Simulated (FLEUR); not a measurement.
## YbB2: parallel and opposed starts

Wanted: the moments of YbB2 and the energy of each order that was tried.

Main program and level: FLEUR MaX-R8.1; PBE with U = 8.2 eV, J = 0.7 eV on Yb f; all-electron FLAPW, Dirac cores, scalar-relativistic bands.

## 1. Set-up

Symmetry: P6/mmm, No. 191, hexagonal system. Conventional cell: a = 3.250 Å, b = 3.250 Å, c = 3.732 Å, α = 90.00°, β = 90.00°, γ = 120.00°. Nearest to Yb lie 12 B at 2.65 Å. Nearest to B lie 3 B at 1.88 Å and 6 Yb at 2.65 Å. Farther neighbours are not listed.

## 2. Start 1: ferro +

The parallel start comes first: it shows whether parallel moments hold. A Hubbard U acts on the open shell, since semilocal functionals spread its electrons too much.

The file n_mmp_mat seeds the f occupations with whole cubic orbitals by Hund's first rule, so that the U acts from the first pass. inpgen writes inp.xml from crystal.txt; cutoffs, mixing, functional, smearing and local orbitals are then set in the file. The k list default-1 (kpts.xml, not shown) is a Γ-centred 8×8×8 mesh; where the ranks do not divide the number of points, some are split in two of half the weight.

Contents of inp.xml:

```
<?xml version="1.0" encoding="UTF-8" standalone="no"?>
<fleurInput fleurInputVersion="0.39">
   <comment>
      YbB2
   </comment>
   <calculationSetup>
      <cutoffs Kmax="3.6" Gmax="10.8" GmaxXC="10.8" numbands="0"/>
      <scfLoop itmax="130" minDistance="0.0001" maxIterBroyd="15" imix="Anderson" alpha="0.05" precondParam="0.0" spinf="2.0" sdNocoIR="T"/>
      <coreElectrons ctail="T" frcor="F" kcrel="0" coretail_lmax="0"/>
      <xcFunctional name="pbe" relativisticCorrections="F"/>
      <magnetism jspins="2"/>
      <soc l_soc="F" theta="0.0" phi="0.0" spav="F"/>
      <expertModes spex="0" secvar="F"/>
      <geometryOptimization l_f="F" forcealpha="1.0" forcemix="BFGS" epsdisp="0.00001" epsforce="0.00001"/>
      <ldaU l_linMix="F" mixParam="0.05" spinf="1.0"/>
   </calculationSetup>
   <cell>
      <bzIntegration valenceElectrons="30.0" mode="hist" fermiSmearingEnergy="0.00183747">
         <kPointListSelection listName="default-1"/>
         <xi:include xmlns:xi="http://www.w3.org/2001/XInclude" href="kpts.xml"> </xi:include>
      </bzIntegration>
      <xi:include xmlns:xi="http://www.w3.org/2001/XInclude" href="sym.xml"> </xi:include>
      <bulkLattice scale="1.0">
         <bravaisMatrix>
            <row-1>    6.1421768227684828     0.0000000000000000     0.0000000000000000</row-1>
            <row-2>   -3.0710884113936898     5.3192811630499035     0.0000000000000000</row-2>
            <row-3>    0.0000000000000000     0.0000000000000000     7.0515130339448993</row-3>
         </bravaisMatrix>
      </bulkLattice>
   </cell>
   <atomSpecies>
      <species name="Ytterbium 1.001" element="Yb" atomicNumber="70">
         <mtSphere radius="2.8" gridPoints="925" logIncrement="0.014"/>
         <atomicCutoffs lmax="10" lnonsphr="8"/>
         <electronConfig flipSpins="F">
            <coreConfig>(1s1/2) (2s1/2) (2p1/2) (2p3/2) (3s1/2) (3p1/2) (3p3/2) (4s1/2) (3d3/2) (3d5/2) (4p1/2) (4p3/2) (4d3/2) (4d5/2)</coreConfig>
            <valenceConfig>(5s1/2) (5p1/2) (5p3/2) (6s1/2) (4f5/2) (4f7/2)</valenceConfig>
         </electronConfig>
         <energyParameters s="6" p="6" d="5" f="4"/>
         <ldaU l="3" U="8.2" J="0.7" l_amf="F"/>
         <lo type="SCLO" l="0" n="5" eDeriv="0"/>
         <lo type="SCLO" l="1" n="5" eDeriv="0"/>
      </species>
      <species name="Boron (B)" element="B" atomicNumber="5">
         <mtSphere radius="1.73" gridPoints="573" logIncrement="0.018"/>
         <atomicCutoffs lmax="6" lnonsphr="4"/>
         <electronConfig flipSpins="F">
            <coreConfig>(1s1/2)</coreConfig>
            <valenceConfig>(2s1/2) (2p1/2) (2p3/2)</valenceConfig>
            <stateOccupation state="(2p1/2)" spinUp="0.166667" spinDown="0.166667"/>
            <stateOccupation state="(2p3/2)" spinUp="0.333333" spinDown="0.333333"/>
         </electronConfig>
         <energyParameters s="2" p="2" d="3" f="4"/>
      </species>
   </atomSpecies>
   <atomGroups>
      <atomGroup species="Ytterbium 1.001">
         <relPos label="                   1">.0000000000 .0000000000 .0000000000</relPos>
         <force calculate="T" relaxXYZ="TTT"/>
      </atomGroup>
      <atomGroup species="Boron (B)">
         <relPos label="                   2">1.000/3.000 -1.000/3.000 1.000/2.000</relPos>
         <relPos label="                   3">-1.000/3.000 1.000/3.000 1.000/2.000</relPos>
         <force calculate="T" relaxXYZ="TTT"/>
      </atomGroup>
   </atomGroups>
   <output dos="F" band="F" slice="F">
      <bandDOS minEnergy="-.5*Htr" maxEnergy="0.5*Htr" sigma="0.015" storeEVData="T"/>
      <plotting iplot="0" polar="F">
         <plot TwoD="T" vec1="  1.0  0.0  0.0" vec2="  0.0  1.0  0.0" vec3="  0.0  0.0  1.0" zero="  0.0  0.0  0.0" file="plot"/>
      </plotting>
      <moessbauerParams electricFieldGradient="F" isomerShift="F" coreHyperfine="F" valenceHyperfine="F"/>
   </output>
</fleurInput>
```

Contents of crystal.txt:

```
YbB2
&input film=F cartesian=F /
3.25029999999  0.00000000000  0.00000000000
-1.62515000000  2.81484236991  0.00000000000
0.00000000000  0.00000000000  3.73150000000
1.8897261246
1.0 1.0 1.0

3
70 0.00000000000  0.00000000000  0.00000000000 : 1.001
5 0.33333333333  0.66666666667  0.50000000000
5 0.66666666667  0.33333333333  0.50000000000

&kpt div1=8 div2=8 div3=8 gamma=T /
```

Run with:

```
OMP_NUM_THREADS=1 inpgen -f crystal.txt > inpgen.log  # inp.xml is then edited as shown
OMP_NUM_THREADS=1 mpirun -n 4 fleur_MPI > fleur.log
```

Output:

```text
Welcome to FLEUR        (www.flapw.de)
      MaX-Release 8.1          (www.max-centre.eu)

 ========== k-point set info ==========
 Selected k-point list: default-1
 k-point list type: mesh
 0 x 0 x 0
 Number of k points: 52

 ------------Calculation Setup---------------------------
 Number of MPI-tasks      :            4
 Number of PE/node        :            4
 Number of OMP-threads    :            1
 k-points in parallel     :            4
 pe's per k-point         :            1
 No of k-point loops      :           13
 Eigenvalue solver        :       lapack
 Number of basis functions:          219
 Approximate size of matrices (H+S) per k-point:         0.001 GB
 --------------------------------------------------------
Nuclear radius smaller than smallest radial mesh point for atom type 2 -- skipping its core isomer shift
 Iteration:     1   Distance:      80.30972776 me/bohr^3
Nuclear radius smaller than smallest radial mesh point for atom type 2 -- skipping its core isomer shift
 Iteration:     2   Distance:      40.31886370 me/bohr^3
Nuclear radius smaller than smallest radial mesh point for atom type 2 -- skipping its core isomer shift
 Iteration:     3   Distance:      38.02058565 me/bohr^3
Nuclear radius smaller than smallest radial mesh point for atom type 2 -- skipping its core isomer shift
 Iteration:     4   Distance:      70.57985866 me/bohr^3
Nuclear radius smaller than smallest radial mesh point for atom type 2 -- skipping its core isomer shift
 Iteration:     5   Distance:      63.34217392 me/bohr^3
Nuclear radius smaller than smallest radial mesh point for atom type 2 -- skipping its core isomer shift
 Iteration:     6   Distance:      44.41759907 me/bohr^3
Nuclear radius smaller than smallest radial mesh point for atom type 2 -- skipping its core isomer shift
 Iteration:     7   Distance:      23.75978140 me/bohr^3
Nuclear radius smaller than smallest radial mesh point for atom type 2 -- skipping its core isomer shift
 Iteration:     8   Distance:      14.77973231 me/bohr^3
Nuclear radius smaller than smallest radial mesh point for atom type 2 -- skipping its core isomer shift
 Iteration:     9   Distance:       8.32927479 me/bohr^3
Nuclear radius smaller than smallest radial mesh point for atom type 2 -- skipping its core isomer shift
 Iteration:    10   Distance:       9.69944198 me/bohr^3
Nuclear radius smaller than smallest radial mesh point for atom type 2 -- skipping its core isomer shift
[... 14 iterations left out ...]
 Iteration:    25   Distance:       0.05097797 me/bohr^3
Nuclear radius smaller than smallest radial mesh point for atom type 2 -- skipping its core isomer shift
 Iteration:    26   Distance:       0.03374353 me/bohr^3
Nuclear radius smaller than smallest radial mesh point for atom type 2 -- skipping its core isomer shift
 Iteration:    27   Distance:       0.00422783 me/bohr^3
Nuclear radius smaller than smallest radial mesh point for atom type 2 -- skipping its core isomer shift
 Iteration:    28   Distance:       0.00075292 me/bohr^3
Nuclear radius smaller than smallest radial mesh point for atom type 2 -- skipping its core isomer shift
 Iteration:    29   Distance:       0.00365187 me/bohr^3
Nuclear radius smaller than smallest radial mesh point for atom type 2 -- skipping its core isomer shift
 Iteration:    30   Distance:       0.00353175 me/bohr^3
Nuclear radius smaller than smallest radial mesh point for atom type 2 -- skipping its core isomer shift
 Iteration:    31   Distance:       0.00292191 me/bohr^3
Nuclear radius smaller than smallest radial mesh point for atom type 2 -- skipping its core isomer shift
 Iteration:    32   Distance:       0.00051720 me/bohr^3
Nuclear radius smaller than smallest radial mesh point for atom type 2 -- skipping its core isomer shift
 Iteration:    33   Distance:       0.00017947 me/bohr^3
Nuclear radius smaller than smallest radial mesh point for atom type 2 -- skipping its core isomer shift
 Iteration:    34   Distance:       0.00009809 me/bohr^3

 ********************************************************************
 Run finished successfully
 Stop message:
   all done
 ********************************************************************

--- out.xml (last complete iteration) ---
<iteration numberForCurrentRun="   34" overallNumber="   34">
         [... left out ...]
         <bandgap value="0.0609350920" units="eV"/>
         <sumValenceSingleParticleEnergies value="-0.3167729208" units="Htr"/>
         <FermiEnergy value="0.3264974244" units="Htr"/>
         <valenceDensity>
            <mtCharges spin="1">
               <mtCharge atomType="1" total="11.4639762" s="1.1273348" p="3.0847916" d="0.3525874" f="6.8904029"/>
               <mtCharge atomType="2" total="0.8941945" s="0.3264736" p="0.5529610" d="0.0129291" f="0.0015300"/>
            </mtCharges>
            <mtCharges spin="2">
               <mtCharge atomType="1" total="11.4639774" s="1.1273348" p="3.0847918" d="0.3525879" f="6.8904034"/>
               <mtCharge atomType="2" total="0.8941947" s="0.3264736" p="0.5529612" d="0.0129291" f="0.0015300"/>
            </mtCharges>
            <spinDependentCharge spin="1" total="14.9999987" interstitial="1.7476335" mtSpheres="13.2523653"/>
            <spinDependentCharge spin="2" total="15.0000013" interstitial="1.7476345" mtSpheres="13.2523668"/>
            <totalCharge value="30.0000000000"/>
         </valenceDensity>
         [... left out ...]
         <allElectronCharges>
            <spinDependentCharge spin="1" total="39.9999987" interstitial="1.7477420" mtSpheres="38.2522567"/>
            <spinDependentCharge spin="2" total="40.0000013" interstitial="1.7477431" mtSpheres="38.2522582"/>
            <totalCharge value="79.9999999903"/>
         </allElectronCharges>
         <magneticMomentsInMTSpheres units="muBohr">
            <globalMagMoment atomType="1" vec="0.00000   0.00000   0.00000"/>
            <localMagMoment atomType="1" vec="0.00000   0.00000   0.00000"/>
            <globalMagMoment atomType="2" vec="0.00000   0.00000   0.00000"/>
            <localMagMoment atomType="2" vec="0.00000   0.00000   0.00000"/>
         </magneticMomentsInMTSpheres>
         <moessbauerParams unitsHFF="kG" unitsIS="e/bohr^3" unitsEFG="Htr/bohr^2">
         </moessbauerParams>
         <totalEnergy value="   -14125.6166714354" units="Htr">
            <sumOfEigenvalues value="    -8618.7609876500">
               <coreElectrons value="-8618.4442147291"/>
               <valenceElectrons value="-0.3167729208"/>
            </sumOfEigenvalues>
            <densityCoulombPotentialIntegral value="-23910.5000309827"/>
            <densityEffectivePotentialIntegral value="-24306.5357312089"/>
            <chargeDenXCDenIntegral value="-302.9425234953"/>
            <FockExchangeEnergyValence value="0.0000000000"/>
            <FockExchangeEnergyCore value="0.0000000000"/>
            <atomTypeDependentContributions atomType="1">
               <electronNucleiInteractionDifferentMTs value="17472.5067083573"/>
               <MadelungTerm value="-24.7429086839"/>
            </atomTypeDependentContributions>
            <atomTypeDependentContributions atomType="2">
               <electronNucleiInteractionDifferentMTs value="55.1188293801"/>
               <MadelungTerm value="-4.6999582631"/>
            </atomTypeDependentContributions>
            <dftUCorrection value="-1.8695286768"/>
            <tkbTimesEntropy value="0.0003683905"/>
            <freeEnergy value="-14125.6170398259"/>
            <extrapolationTo0K value="-14125.6168556306"/>
         </totalEnergy>
         <ldaUDensityMatrix>
            <densityMatrixFor spin="1" atomType="1" uIndex="1" l="3" U="8.20000000" J="0.70000000">
               (+0.98052,+0.00000) (+0.00000,+0.00000) (+0.00000,+0.00000) (+0.00000,+0.00000) (+0.00000,+0.00000) (+0.00000,+0.00000) (-0.01134,+0.00000)
               (+0.00000,+0.00000) (+0.97667,+0.00000) (+0.00000,+0.00000) (+0.00000,+0.00000) (+0.00000,+0.00000) (+0.00000,+0.00000) (+0.00000,+0.00000)
               (+0.00000,+0.00000) (+0.00000,+0.00000) (+0.99203,+0.00000) (+0.00000,+0.00000) (+0.00000,+0.00000) (+0.00000,+0.00000) (+0.00000,+0.00000)
               (+0.00000,+0.00000) (+0.00000,+0.00000) (+0.00000,+0.00000) (+0.99195,+0.00000) (+0.00000,+0.00000) (+0.00000,+0.00000) (+0.00000,+0.00000)
               (+0.00000,+0.00000) (+0.00000,+0.00000) (+0.00000,+0.00000) (+0.00000,+0.00000) (+0.99203,+0.00000) (+0.00000,+0.00000) (+0.00000,+0.00000)
               (+0.00000,+0.00000) (+0.00000,+0.00000) (+0.00000,+0.00000) (+0.00000,+0.00000) (+0.00000,+0.00000) (+0.97667,+0.00000) (+0.00000,+0.00000)
               (-0.01134,+0.00000) (+0.00000,+0.00000) (+0.00000,+0.00000) (+0.00000,+0.00000) (+0.00000,+0.00000) (+0.00000,+0.00000) (+0.98052,+0.00000)
            </densityMatrixFor>
            <densityMatrixFor spin="2" atomType="1" uIndex="1" l="3" U="8.20000000" J="0.70000000">
               (+0.98052,+0.00000) (+0.00000,+0.00000) (+0.00000,+0.00000) (+0.00000,+0.00000) (+0.00000,+0.00000) (+0.00000,+0.00000) (-0.01134,+0.00000)
               (+0.00000,+0.00000) (+0.97667,+0.00000) (+0.00000,+0.00000) (+0.00000,+0.00000) (+0.00000,+0.00000) (+0.00000,+0.00000) (+0.00000,+0.00000)
               (+0.00000,+0.00000) (+0.00000,+0.00000) (+0.99203,+0.00000) (+0.00000,+0.00000) (+0.00000,+0.00000) (+0.00000,+0.00000) (+0.00000,+0.00000)
               (+0.00000,+0.00000) (+0.00000,+0.00000) (+0.00000,+0.00000) (+0.99195,+0.00000) (+0.00000,+0.00000) (+0.00000,+0.00000) (+0.00000,+0.00000)
               (+0.00000,+0.00000) (+0.00000,+0.00000) (+0.00000,+0.00000) (+0.00000,+0.00000) (+0.99203,+0.00000) (+0.00000,+0.00000) (+0.00000,+0.00000)
               (+0.00000,+0.00000) (+0.00000,+0.00000) (+0.00000,+0.00000) (+0.00000,+0.00000) (+0.00000,+0.00000) (+0.97667,+0.00000) (+0.00000,+0.00000)
               (-0.01134,+0.00000) (+0.00000,+0.00000) (+0.00000,+0.00000) (+0.00000,+0.00000) (+0.00000,+0.00000) (+0.00000,+0.00000) (+0.98052,+0.00000)
            </densityMatrixFor>
         </ldaUDensityMatrix>
         <ldaUDensityMatrixConvergence>
            <distance spin="1" distance="0.000002"/>
            <distance spin="2" distance="0.000003"/>
         </ldaUDensityMatrixConvergence>
         <densityConvergence units="me/bohr^3">
            <chargeDensity spin="1" distance="0.0000688000"/>
            <chargeDensity spin="2" distance="0.0000631899"/>
            <overallChargeDensity distance="0.0000884935"/>
            <spinDensity distance="0.0000980904"/>
         </densityConvergence>
      </iteration>
```

It took 48 s on 4 MPI ranks of AMD EPYC 7R43, shared host; peak memory 0.27 GiB.

The spin moment in the muffin-tin sphere vanishes on all atoms.

Numbers from this step:

```
free energy                                                       : -384377.6212 eV
program's band gap on this mesh (in a metal only a level spacing) : 0.06094 eV
final state                                                       : non-magnetic
```

The moments were lost under the U: either the shell is closed or low-spin here, or a magnetic state was missed.

After 34 cycles the seed has died away: no moment is left.

(Part 1 of 3 ends here.)

[Logs and program files are shortened in this print: banners, set-up blocks, solver, clock and traceback lines can be left out without a mark of their own.]

[Logs are printed without paths, hosts, clocks, repeated set-up lines and the standing remarks that a program may print on its own settings, such as how far it seeks lower states.]

[Hosts, paths, dates, database ids (printed as entryN), source tags and the programs' standing remarks are cut or masked in the printed files.]

[Where a cell is said to come from a database of computed structures, the database is the Materials Project.]
